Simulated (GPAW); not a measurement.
# Work function of V2N(OH)2 MXene monolayer at several levels

How far do functional and basis move the work function of V2N(OH)2 MXene monolayer?

Main program and level: GPAW 26.7.0; GPAW, PAW setups; layer in a repeated cell with vacuum, relaxation of atoms and in-plane cell, in the first sound run; inputs show where later runs differ.

### 1. Set-up

The cell holds 7 atoms: 2 H, 2 O, 2 V and 1 N. Its edges and angles: a = 2.941 Å, b = 2.941 Å, c = 22.532 Å, α = 90.0°, β = 90.0°, γ = 120.0°. Vacuum lies along c.

### 2. Relaxation

Forces are removed first; all later runs use this geometry.

run.py reads:

```python
import json
import numpy as np
from ase import Atoms
from ase.filters import FrechetCellFilter
from ase.optimize import BFGS
from gpaw import GPAW, PW

slab = Atoms(
    ['H', 'O', 'V', 'N', 'V', 'O', 'H'],
    positions=[
        [-0.00000, 1.69779, 8.00000],
        [-0.00000, 1.69779, 8.98000],
        [1.47033, 0.84889, 10.10556],
        [0.00000, 0.00000, 11.26587],
        [-0.00000, 1.69779, 12.42617],
        [1.47033, 0.84889, 13.55173],
        [1.47033, 0.84889, 14.53173]],
    cell=[[2.94065, 0.0, 0.0], [-1.47033, 2.54668, 0.0], [0.0, 0.0, 22.5317]],
    pbc=[True, True, True],
    magmoms=[0.0, 0.0, 2.0, 0.0, 2.0, 0.0, 0.0])

slab.calc = GPAW(mode=PW(600), xc='PBE', kpts={'size': (12, 12, 1), 'gamma': True},
                 occupations={'name': 'fermi-dirac', 'width': 0.05}, nbands='160%',
                 convergence={'density': 1e-05}, maxiter=200,
                 symmetry={'tolerance': 1e-3}, txt='slab.txt')
result = {}
# The in-plane cell is free; stress needs a cell that repeats along all three vectors
path = []
opt = BFGS(FrechetCellFilter(slab, mask=[1, 1, 0, 0, 0, 1]), maxstep=0.2)
opt.attach(lambda: path.append((slab.get_potential_energy(), slab.positions.tolist(), slab.get_forces().tolist())))
result['relaxed'] = bool(opt.run(fmax=0.02, steps=45))
result['path'] = path
result['cell'] = slab.cell.tolist()
print('in-plane lattice', slab.cell.cellpar().round(4)[[0, 1, 5]])
energy = slab.get_potential_energy()
fermi = slab.calc.get_fermi_level()
v = slab.calc.get_electrostatic_potential().mean((0, 1)) - fermi
n = slab.calc.get_pseudo_density().mean((0, 1))
L = slab.cell[2, 2]
z = np.arange(len(v)) * L / len(v)
low, high = slab.positions[:, 2].min(), slab.positions[:, 2].max()
below, above = np.interp([low - 5.8, high + 5.8], z, v)
slopes = [np.interp(x, z, np.gradient(v, z)) for x in (low - 5.8, high + 5.8)]
eps = np.array([[slab.calc.get_eigenvalues(k, s) for k in range(len(slab.calc.get_ibz_k_points()))]
                for s in range(slab.calc.get_number_of_spins())]) - fermi
top, bottom = eps[eps < 0].max(), eps[eps > 0].min()
dipole = slab.get_dipole_moment()[2]
print(f'energy {energy:.4f} eV, Fermi level {fermi:.4f} eV, dipole {dipole:.5f} e A')
print(f'potential 5.8 A off the faces, from the Fermi level: lower {below:.4f} eV, upper {above:.4f} eV')
print(f'slope of the potential there: lower {slopes[0]:.5f}, upper {slopes[1]:.5f} eV/A')
print(f'nearest levels on the mesh: {top:.4f} and {bottom:.4f} eV')
print('magnetic moment', round(slab.get_magnetic_moment(), 3))
result.update(energy=energy, fermi=fermi, dipole=dipole, below=below, above=above, slopes=slopes, edges=[top, bottom],
              z=z.tolist(), v=v.tolist(), n=n.tolist(), positions=slab.positions.tolist(),
              forces=slab.get_forces(apply_constraint=False).tolist(), moments=slab.get_magnetic_moments().tolist())
json.dump(result, open('result.json', 'w'))
```

The run is started by

```console
> OMP_NUM_THREADS=1 OPENBLAS_NUM_THREADS=1 python run.py
```

The log of the run:

```text
Step          Energy          fmax
BFGS:    0      -49.781962        2.239411
BFGS:    1      -49.926337        1.415030
BFGS:    2      -50.119941        1.162460
BFGS:    3      -49.726762        3.964069
BFGS:    4      -50.188190        0.492772
BFGS:    5      -50.199060        0.221713
BFGS:    6      -50.210913        0.253094
BFGS:    7      -50.239341        0.421968
BFGS:    8      -50.288405        0.665696
BFGS:    9      -50.336492        0.536587
BFGS:   10      -50.356079        0.164103
BFGS:   11      -50.358036        0.078634
BFGS:   12      -50.359120        0.067662
BFGS:   13      -50.363737        0.080483
BFGS:   14      -50.368220        0.064837
BFGS:   15      -50.370832        0.020466
BFGS:   16      -50.370965        0.002012
in-plane lattice [  3.0074   3.0074 120.0001]
energy -50.3552 eV, Fermi level 1.4609 eV, dipole 0.00040 e A
potential 5.8 A off the faces, from the Fermi level: lower 2.1640 eV, upper 2.1619 eV
slope of the potential there: lower -0.00243, upper 0.00333 eV/A
nearest levels on the mesh: -0.0148 and 0.0087 eV
magnetic moment -0.0
```

Elapsed: 71 min, on 1 thread of Arm Neoverse V1, shared host; peak memory 0.99 GiB.

Numbers from this step:

| Item | Value |
| --- | --- |
| dipole along the normal | 3.98e-4 e·Å |
| levels nearest the Fermi level on the mesh | -0.01479, 0.008732 eV from the Fermi level |
| sum of the site moments | 0 μB |

The electrostatic potential energy of an electron (without an applied field's), less the Fermi level, planar mean oscillates, so the rows of the table below give means over windows of 1.32 Å about each position, cut where the curve ends. Its maxima inside the range that stand out by 2 % of the span (Å: eV): 8.4: -0.435, 9.5: -5.96, 10.8: -11.9, 11.7: -11.9, 13.0: -5.97, 14.2: -0.442. Its minima: 8.0: -1.53, 9.1: -11.2, 10.3: -17.9, 11.3: -17.0, 12.2: -17.9, 13.5: -11.2, 14.5: -1.53.

Electrostatic potential energy of an electron (without an applied field's), less the Fermi level, planar mean against z; means over each step:

z (Å), electrostatic potential energy of an electron (without an applied field's), less the Fermi level, planar mean (eV) and a bar from the least value:
```
     0.66        2.2 ##############################
     1.98        2.2 ##############################
     3.30        2.2 ##############################
     4.62        2.1 ##############################
     5.94        1.9 #############################
     7.26        0.7 ###########################
     8.58       -4.4 ##################
     9.90      -11.9 ###
    11.22      -13.7 
    12.54      -12.4 ###
    13.86       -4.8 #################
    15.18        0.5 ###########################
    16.50        1.9 #############################
    17.82        2.1 ##############################
    19.14        2.2 ##############################
    20.46        2.2 ##############################
    21.78        2.2 ##############################
```

The pseudo valence density, planar mean oscillates, so the rows of the table below give means over windows of 1.23 Å about each position, cut where the curve ends. Its maxima inside the range that stand out by 2 % of the span (Å: e/Å³): 9.0: 0.935, 10.2: 1.88, 12.3: 1.88, 13.6: 0.935. Its minima: 9.7: 0.523, 11.6: 0.836, 12.9: 0.523.

Table of pseudo valence density, planar mean by z; means over each step:

```csv
z (Å),"pseudo valence density, planar mean (e/Å³)"
3.08,6.9e-5
4.30,3.3e-4
5.54,0.00130
6.77,0.00699
8.00,0.168
9.22,0.717
10.46,1.30
11.69,1.15
12.92,0.917
14.14,0.383
15.38,0.0196
16.61,0.00198
17.83,5.2e-4
19.06,1.2e-4
```

The relaxation lowered the energy of the cell by 0.588 eV (energies extrapolated to zero smearing; the optimiser's log prints free energies). The largest force left on a free atom is 0.0020 eV/Å.

### 3. Plane waves, PBE

The work function is the vacuum plateau of the electrostatic potential less the Fermi level; a dipole layer lets the two faces have plateaus of their own.

This step: GPAW, PAW setups; slab in vacuum (GPAW 26.7.0).

The cell differs from the one that the last finished run ended in (c 22.532 → 22.409 Å).

run.py reads:

```python
import json
import numpy as np
from ase import Atoms
from gpaw import GPAW, PW

slab = Atoms(
    ['H', 'O', 'V', 'N', 'V', 'O', 'H'],
    positions=[
        [0.00000, 1.73630, 8.00000],
        [0.00000, 1.73630, 8.97535],
        [1.50368, 0.86815, 10.22593],
        [0.00000, 0.00000, 11.20446],
        [0.00000, 1.73630, 12.18299],
        [1.50368, 0.86815, 13.43357],
        [1.50368, 0.86815, 14.40891]],
    cell=[[3.00735, 0.0, 0.0], [-1.50368, 2.60445, 0.0], [0.0, 0.0, 22.4089]],
    pbc=[True, True, False],
    magmoms=[0.0, 0.0, 2.0, 0.0, 2.0, 0.0, 0.0])

slab.calc = GPAW(mode=PW(500), xc='PBE', kpts={'size': (12, 12, 1), 'gamma': True},
                 occupations={'name': 'fermi-dirac', 'width': 0.05}, nbands='160%',
                 convergence={'density': 1e-05}, maxiter=200,
                 poissonsolver={'dipolelayer': 'xy'},
                 symmetry={'tolerance': 1e-3}, txt='slab.txt')
result = {}
energy = slab.get_potential_energy()
fermi = slab.calc.get_fermi_level()
v = slab.calc.get_electrostatic_potential().mean((0, 1)) - fermi
n = slab.calc.get_pseudo_density().mean((0, 1))
L = slab.cell[2, 2]
z = np.arange(len(v)) * L / len(v)
low, high = slab.positions[:, 2].min(), slab.positions[:, 2].max()
below, above = np.interp([low - 5.8, high + 5.8], z, v)
slopes = [np.interp(x, z, np.gradient(v, z)) for x in (low - 5.8, high + 5.8)]
eps = np.array([[slab.calc.get_eigenvalues(k, s) for k in range(len(slab.calc.get_ibz_k_points()))]
                for s in range(slab.calc.get_number_of_spins())]) - fermi
top, bottom = eps[eps < 0].max(), eps[eps > 0].min()
dipole = slab.get_dipole_moment()[2]
print(f'energy {energy:.4f} eV, Fermi level {fermi:.4f} eV, dipole {dipole:.5f} e A')
print(f'potential 5.8 A off the faces, from the Fermi level: lower {below:.4f} eV, upper {above:.4f} eV')
print(f'slope of the potential there: lower {slopes[0]:.5f}, upper {slopes[1]:.5f} eV/A')
print(f'nearest levels on the mesh: {top:.4f} and {bottom:.4f} eV')
print('magnetic moment', round(slab.get_magnetic_moment(), 3))
result.update(energy=energy, fermi=fermi, dipole=dipole, below=below, above=above, slopes=slopes, edges=[top, bottom],
              z=z.tolist(), v=v.tolist(), n=n.tolist(), positions=slab.positions.tolist(),
              forces=slab.get_forces(apply_constraint=False).tolist(), moments=slab.get_magnetic_moments().tolist())
json.dump(result, open('result.json', 'w'))
```

The log of the run:

```text
energy -49.2289 eV, Fermi level 1.4712 eV, dipole 0.00017 e A
potential 5.8 A off the faces, from the Fermi level: lower 2.1863 eV, upper 2.1801 eV
slope of the potential there: lower -0.00300, upper 0.00300 eV/A
nearest levels on the mesh: -0.0146 and 0.0088 eV
magnetic moment 0.0
```

Run time: 3.7 min. Hardware: 1 thread; peak memory 0.35 GiB.

Numbers from this step:

* dipole along the normal: 1.67e-4 e·Å
* levels nearest the Fermi level on the mesh: -0.01460, 0.008776 eV from the Fermi level
* upper work function: 2.180 eV
* lower work function: 2.186 eV

The electrostatic potential energy of an electron (without an applied field's), less the Fermi level, planar mean oscillates, so the rows of the table below give means over windows of 1.4 Å about each position, cut where the curve ends. Its maxima inside the range that stand out by 2 % of the span (Å: eV): 8.3: -0.430, 9.4: -5.96, 10.8: -11.9, 11.6: -11.9, 13.0: -5.96, 14.1: -0.436. Its minima: 8.0: -1.51, 9.0: -11.2, 10.3: -17.9, 11.2: -17.1, 12.1: -17.9, 13.4: -11.2, 14.4: -1.51.

Table of electrostatic potential energy of an electron (without an applied field's), less the Fermi level, planar mean by z; means over each step:

| z (Å) | electrostatic potential energy of an electron (without an applied field's), less the Fermi level, planar mean (eV) |
| --- | --- |
| 0.70 | 2.19 |
| 2.10 | 2.19 |
| 3.50 | 2.17 |
| 4.90 | 2.10 |
| 6.30 | 1.72 |
| 7.70 | -0.162 |
| 9.10 | -7.07 |
| 10.50 | -14.8 |
| 11.90 | -14.9 |
| 13.30 | -7.14 |
| 14.70 | -0.181 |
| 16.10 | 1.71 |
| 17.50 | 2.09 |
| 18.90 | 2.17 |
| 20.30 | 2.18 |
| 21.70 | 2.18 |

The pseudo valence density, planar mean oscillates, so the rows of the table below give means over windows of 1.31 Å about each position, cut where the curve ends. Its maxima inside the range that stand out by 2 % of the span (Å: e/Å³): 9.0: 0.961, 10.3: 1.95, 12.1: 1.95, 13.4: 0.961. Its minima: 9.5: 0.512, 11.6: 0.841, 12.9: 0.512.

Pseudo valence density, planar mean against z; means over each step:

```csv
z (Å),"pseudo valence density, planar mean (e/Å³)"
3.28,1.0e-4
4.58,5.0e-4
5.90,0.00208
7.21,0.0289
8.52,0.508
9.82,1.12
11.13,0.937
12.45,1.17
13.76,0.574
15.06,0.0434
16.38,0.00245
17.69,5.9e-4
19.00,1.2e-4
```

Force by atom:

```csv
atom,x (eV/Å),y (eV/Å),z (eV/Å),size
H1,0.000,0.000,-0.102,0.102
O2,0.000,0.000,0.100,0.100
V3,0.000,0.000,-0.022,0.022
N4,0.000,0.000,0.000,0.000
V5,0.000,0.000,0.022,0.022
O6,0.000,0.000,-0.100,0.100
H7,0.000,0.000,0.102,0.102
```

The potential is flat to 0.003 eV/Å where it is read, so the vacuum is wide enough.

### 4. Self-consistent run: xc = "vdW-DF2"

The same geometry under vdW-DF2, to see how far the functional moves the levels against the vacuum (the van der Waals functionals take revPBE setups).

Changes to run.py since step 3:

```diff
@@ -19,3 +19,3 @@
 
-slab.calc = GPAW(mode=PW(500), xc='PBE', kpts={'size': (12, 12, 1), 'gamma': True},
+slab.calc = GPAW(mode=PW(500), xc='vdW-DF2', kpts={'size': (12, 12, 1), 'gamma': True},
                  occupations={'name': 'fermi-dirac', 'width': 0.05}, nbands='160%',
```

The log of the run:

```text
energy -166.0450 eV, Fermi level 0.8736 eV, dipole 0.00016 e A
potential 5.8 A off the faces, from the Fermi level: lower 2.9857 eV, upper 2.9795 eV
slope of the potential there: lower -0.00749, upper 0.00749 eV/A
nearest levels on the mesh: -0.0224 and 0.0117 eV
magnetic moment -0.0
```

It took 7.3 min on 1 thread; peak memory 0.51 GiB.

This step gave:

| Quantity | Value |
| --- | --- |
| dipole along the normal | 1.61e-4 e·Å |
| levels nearest the Fermi level on the mesh | -0.02243, 0.01165 eV from the Fermi level |
| upper work function | 2.979 eV |
| lower work function | 2.986 eV |

The electrostatic potential energy of an electron (without an applied field's), less the Fermi level, planar mean oscillates, so the rows of the table below give means over windows of 1.4 Å about each position, cut where the curve ends. Its maxima inside the range that stand out by 2 % of the span (Å: eV): 8.3: 4.0e-4, 9.4: -5.78, 10.8: -11.8, 11.6: -11.8, 13.0: -5.78, 14.1: -0.00554. Its minima: 8.0: -0.995, 9.0: -10.8, 10.3: -17.8, 11.2: -16.9, 12.1: -17.8, 13.4: -10.8, 14.4: -1.00.

Table of electrostatic potential energy of an electron (without an applied field's), less the Fermi level, planar mean by z; means over each step:

z (Å), electrostatic potential energy of an electron (without an applied field's), less the Fermi level, planar mean (eV) and a bar from the least value:
```
     0.70        3.0 ##############################
     2.10        3.0 ##############################
     3.50        3.0 ##############################
     4.90        2.9 ##############################
     6.30        2.4 #############################
     7.70        0.4 ##########################
     9.10       -6.8 ##############
    10.50      -14.8 
    11.90      -14.8 
    13.30       -6.9 #############
    14.70        0.4 ##########################
    16.10        2.4 #############################
    17.50        2.9 ##############################
    18.90        3.0 ##############################
    20.30        3.0 ##############################
    21.70        3.0 ##############################
```

The pseudo valence density, planar mean oscillates, so the rows of the table below give means over windows of 1.31 Å about each position, cut where the curve ends. Its maxima inside the range that stand out by 2 % of the span (Å: e/Å³): 9.0: 0.968, 10.3: 1.95, 12.1: 1.95, 13.4: 0.968. Its minima: 9.5: 0.507, 11.6: 0.840, 12.9: 0.508.

Table of pseudo valence density, planar mean by z; means over each step:

```
z (Å)  pseudo valence density, planar mean (e/Å³)
 3.28                                      1.5e-4
 4.58                                      5.6e-4
 5.90                                     0.00213
 7.21                                      0.0297
 8.52                                       0.509
 9.82                                        1.12
11.13                                       0.938
12.45                                        1.17
13.76                                       0.575
15.06                                      0.0444
16.38                                     0.00252
17.69                                      6.4e-4
19.00                                      1.7e-4
```

Force by atom:

```csv
atom,x (eV/Å),y (eV/Å),z (eV/Å),size
H1,0.000,0.000,-0.125,0.125
O2,0.000,0.000,-0.340,0.340
V3,0.000,0.000,-0.638,0.638
N4,0.000,0.000,0.000,0.000
V5,0.000,0.000,0.638,0.638
O6,0.000,0.000,0.340,0.340
H7,0.000,0.000,0.125,0.125
```

The upper face's work function is 2.979 eV, against 2.180 eV in the first plane-wave PBE run at this geometry.

### 5. Self-consistent run: xc = "RPBE"

The same geometry under RPBE, to see how far the functional moves the levels against the vacuum.

Changes to run.py since step 4:

```diff
@@ -19,3 +19,3 @@
 
-slab.calc = GPAW(mode=PW(500), xc='vdW-DF2', kpts={'size': (12, 12, 1), 'gamma': True},
+slab.calc = GPAW(mode=PW(500), xc='RPBE', kpts={'size': (12, 12, 1), 'gamma': True},
                  occupations={'name': 'fermi-dirac', 'width': 0.05}, nbands='160%',
```

The log of the run:

```text
energy -46.7405 eV, Fermi level 1.6068 eV, dipole 0.00017 e A
potential 5.8 A off the faces, from the Fermi level: lower 2.0680 eV, upper 2.0618 eV
slope of the potential there: lower -0.00413, upper 0.00413 eV/A
nearest levels on the mesh: -0.0086 and 0.0041 eV
magnetic moment 0.0
```

It took 3.9 min on 1 thread; peak memory 0.35 GiB.

Numbers from this step:

| Item | Value |
| --- | --- |
| dipole along the normal | 1.66e-4 e·Å |
| levels nearest the Fermi level on the mesh | -0.008625, 0.004087 eV from the Fermi level |
| upper work function | 2.062 eV |
| lower work function | 2.068 eV |

The electrostatic potential energy of an electron (without an applied field's), less the Fermi level, planar mean oscillates, so the rows of the table below give means over windows of 1.4 Å about each position, cut where the curve ends. Its maxima inside the range that stand out by 2 % of the span (Å: eV): 8.3: -0.578, 9.4: -6.11, 10.8: -12.1, 11.6: -12.1, 13.0: -6.11, 14.1: -0.584. Its minima: 8.0: -1.65, 9.0: -11.3, 10.3: -18.0, 11.2: -17.2, 12.1: -18.0, 13.4: -11.3, 14.4: -1.66.

Table of electrostatic potential energy of an electron (without an applied field's), less the Fermi level, planar mean by z; means over each step:

z (Å), electrostatic potential energy of an electron (without an applied field's), less the Fermi level, planar mean (eV) and a bar from the least value:
```
     0.70        2.1 ##############################
     2.10        2.1 ##############################
     3.50        2.1 ##############################
     4.90        2.0 ##############################
     6.30        1.6 #############################
     7.70       -0.3 ##########################
     9.10       -7.2 ##############
    10.50      -15.0 
    11.90      -15.0 
    13.30       -7.3 ##############
    14.70       -0.3 ##########################
    16.10        1.5 #############################
    17.50        2.0 ##############################
    18.90        2.0 ##############################
    20.30        2.1 ##############################
    21.70        2.1 ##############################
```

The upper face's work function is 2.062 eV, against 2.180 eV in the first plane-wave PBE run at this geometry.

### 6. Self-consistent run: xc = "LDA"

The same geometry under LDA, to see how far the functional moves the levels against the vacuum.

Changes to run.py since step 5:

```diff
@@ -19,3 +19,3 @@
 
-slab.calc = GPAW(mode=PW(500), xc='RPBE', kpts={'size': (12, 12, 1), 'gamma': True},
+slab.calc = GPAW(mode=PW(500), xc='LDA', kpts={'size': (12, 12, 1), 'gamma': True},
                  occupations={'name': 'fermi-dirac', 'width': 0.05}, nbands='160%',
```

The log of the run:

```text
energy -54.5216 eV, Fermi level 1.1837 eV, dipole 0.00017 e A
potential 5.8 A off the faces, from the Fermi level: lower 2.4194 eV, upper 2.4132 eV
slope of the potential there: lower -0.00185, upper 0.00185 eV/A
nearest levels on the mesh: -0.0047 and 0.0195 eV
magnetic moment -0.001
```

The job ended after 3.2 min (1 thread; peak memory 0.33 GiB).

Numbers from this step:

```yaml
dipole_along_the_normal: 1.70e-4 e·Å
levels_nearest_the_fermi_level_on_the_mesh: -0.004713, 0.01946 eV from the Fermi level
upper_work_function: 2.413 eV
lower_work_function: 2.419 eV
```

The electrostatic potential energy of an electron (without an applied field's), less the Fermi level, planar mean oscillates, so the rows of the table below give means over windows of 1.4 Å about each position, cut where the curve ends. Its maxima inside the range that stand out by 2 % of the span (Å: eV): 8.3: -0.123, 9.4: -5.55, 10.8: -11.6, 11.6: -11.6, 13.0: -5.55, 14.1: -0.129. Its minima: 8.0: -1.22, 9.0: -10.9, 10.3: -17.5, 11.2: -16.7, 12.1: -17.5, 13.4: -10.9, 14.4: -1.22.

Table of electrostatic potential energy of an electron (without an applied field's), less the Fermi level, planar mean by z; means over each step:

```csv
z (Å),"electrostatic potential energy of an electron (without an applied field's), less the Fermi level, planar mean (eV)"
0.70,2.42
2.10,2.42
3.50,2.41
4.90,2.36
6.30,2.02
7.70,0.139
9.10,-6.70
10.50,-14.5
11.90,-14.5
13.30,-6.77
14.70,0.120
16.10,2.01
17.50,2.35
18.90,2.40
20.30,2.41
21.70,2.41
```

The upper face's work function is 2.413 eV, against 2.180 eV in the first plane-wave PBE run at this geometry.

(Part 1 of 2 ends here.)

[Logs are printed without paths, hosts, clocks, repeated set-up lines and the standing remarks that a program may print on its own settings, such as how far it seeks lower states.]

[Hosts, paths, dates, database ids (printed as entryN), source tags and the programs' standing remarks are cut or masked in the printed files.]
